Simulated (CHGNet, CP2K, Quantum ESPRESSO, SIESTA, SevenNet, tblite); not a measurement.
# Counterpoise by hand: twisted graphene bilayer, 27.80° (52 atoms), CP2K double zeta, PBE+D3(BJ)

The cell holds 52 atoms (52 C). Recipe: graphene (a = 2.46 Å) under graphene (a = 2.46 Å), bilayer, commensurate cell of 13 unit cells a layer, twist 27.80 deg; facing planes 3.43 Å apart as built; 14 Å of vacuum; minimised with a classical potential.

Calculated with CP2K 2026.2: PBE+D3(BJ); DZVP-UZH, GTH-PBE potentials, 450 Ry; k-points Γ. All runs use one cell and frozen positions; the face is 68.13 Å².

```
                                              run  free energy (eV)
                                       whole cell         -8061.382
                                 lower part alone         -4030.040
                                 upper part alone         -4030.040
lower part, with the upper part's basis functions         -4030.073
upper part, with the lower part's basis functions         -4030.073
```

**Question.** Find the interaction energy per area with and without counterpoise, and the basis set superposition error of each part.

**Working.**

Uncorrected: -8061.382 − (-4030.040) − (-4030.040) = -1.302 eV, or -19.1 meV/Å².

The added functions change the lower part by -4030.073 − (-4030.040) = -0.033 eV and the upper part by -4030.073 − (-4030.040) = -0.033 eV, both downwards, as a larger basis should.

Counterpoise: -8061.382 − (-4030.073) − (-4030.073) = -1.236 eV, or -18.1 meV/Å².

A plane-wave run of the same three cells (Quantum ESPRESSO, PBE+D3(BJ); plane waves, SSSP efficiency, 45/360 Ry; k-points Γ), whose basis doesn't follow the atoms, gives -1.229 eV, or -18.0 meV/Å². The uncorrected value lies 1.1 meV/Å² from it and the corrected one 0.1, on the same side.

Limits: the two programs also differ in potentials, and the geometry isn't a DFT minimum.

Wall times in the study that this comes from, which may hold more runs than are used here (C), on shared hosts:

| program | run | level | atoms | k-mesh | basis | hardware | runs | wall time |
| --- | --- | --- | --- | --- | --- | --- | --- | --- |
| Quantum ESPRESSO's pw.x | SCF | PBE+D3(BJ) | 52 | 1×1×1 | – | 2 MPI ranks of Intel Xeon Platinum 8488C (Sapphire Rapids) | 1 | 2 min |
| Quantum ESPRESSO's pw.x | SCF | PBE+D3(BJ) | 26 | 1×1×1 | – | 2 MPI ranks of Intel Xeon Platinum 8488C (Sapphire Rapids) | 2 | 67 to 81 s each |
| Quantum ESPRESSO's pw.x | SCF | PBE | 52 | 1×1×1 | – | 2 MPI ranks of Intel Xeon Platinum 8488C (Sapphire Rapids) | 1 | 1.9 min |
| Quantum ESPRESSO's pw.x | SCF | PBE | 26 | 1×1×1 | – | 2 MPI ranks of Intel Xeon Platinum 8488C (Sapphire Rapids) | 2 | 78 to 92 s each |

[Logs are printed without paths, hosts, clocks, repeated set-up lines and the standing remarks that a program may print on its own settings, such as how far it seeks lower states.]

[Hosts, paths, dates, database ids (printed as entryN), source tags and the programs' standing remarks are cut or masked in the printed files.]

[This study's Quantum ESPRESSO runs used version 7.5.]
